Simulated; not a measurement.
## (KF)1(LiBr)3 [001] superlattice, started as rocksalt type, mode at Γ of 142.6i cm⁻¹, pattern of space group no. 99: energy from the parent against largest atomic shift, fitted and tested on a withheld row

System: (KF)1(LiBr)3 [001] superlattice, started as rocksalt type, mode at Γ of 142.6i cm⁻¹, pattern of space group no. 99, 3 Br, 1 F, 1 K and 3 Li in the cell. Cell as run: a = 3.743, b = 3.743, c = 11.830 Å, angles 90.0, 90.0, 90.0°, 8 atoms. From the study “What (KF)1(LiBr)3 [001] superlattice, started as rocksalt type distorts into”.

Method: DFT PBEsol, scalar-relativistic, plane waves, PAW. Settings shared by all rows: cutoff 420 eV. Each path keeps the symmetry of its pattern, so a lower phase may lie along a pattern not tried. The starting cell was built on a prototype and not taken from a measurement, so the phase need not exist.

Computed values, one withheld:

| largest atomic shift (Å) | energy from the parent (meV/atom) |
| --- | --- |
| 0 | 0.00 |
| 0.04 | -0.22 |
| 0.08 | -0.88 |
| 0.14 | ? |
| 0.22 | -6.30 |
| 0.32 | -12.40 |
| 0.45 | -20.67 |
| 0.6 | -22.93 |

Q: Choose a law, fit it, and give the withheld energy from the parent (largest atomic shift = 0.14 Å).

**Law.** Measured from the parent, where it is zero, the energy is expanded in even powers of the amplitude, as for a mode whose two signs are alike. In symbols, E = c2 u² + c4 u⁴ + c6 u⁶, with energy from the parent in meV/atom.

**Fit.** Least squares on 6 rows gives c2 = -136.654, c4 = 129.99 and c6 = 201.869.

| largest atomic shift (Å) | computed | fit | computed − fit |
| --- | --- | --- | --- |
| 0.04 | -0.22 | -0.218 | -0.002 |
| 0.08 | -0.88 | -0.869 | -0.011 |
| 0.22 | -6.30 | -6.287 | -0.013 |
| 0.32 | -12.40 | -12.414 | 0.014 |
| 0.45 | -20.67 | -20.666 | -0.004 |
| 0.6 | -22.93 | -22.930 | 0.000 |

The quadratic term is negative, so the parent is unstable along this mode; the fit's minimum lies at u = 0.554 Å, 23.9 meV/atom down.

**Prediction.** At largest atomic shift = 0.14 Å the law predicts -2.627 meV/atom. The computed value is -2.64 meV/atom, 0.013 below the prediction. The row lies between fitted rows, so this is an interpolation. The miss is 1.4 times the rms residual of the fit, 0.009.

Wall times in the study that this comes from, which may hold more runs than are used here (PBEsol, KLi3Br3F, 8 atoms, cutoff 420 eV), all on 8 threads of Arm Neoverse V2, shared host:

| run | k-mesh | runs | wall time |
| --- | --- | --- | --- |
| SCF | 6×6×2 | 1 | 0.98 s |
| cell relaxation | 6×6×2 | 3 | 5 to 8.5 s each |
| cell relaxation | 8×8×2 | 1 | 7.1 s |
| DFPT phonons and Raman tensors | 8×8×2 | 1 | 2.6 min |
| SCF | 8×8×2 | 8 | 1.3 to 1.9 s each |

[Hosts, paths, dates, database ids (printed as entryN), source tags and the programs' standing remarks are cut or masked in the printed files.]
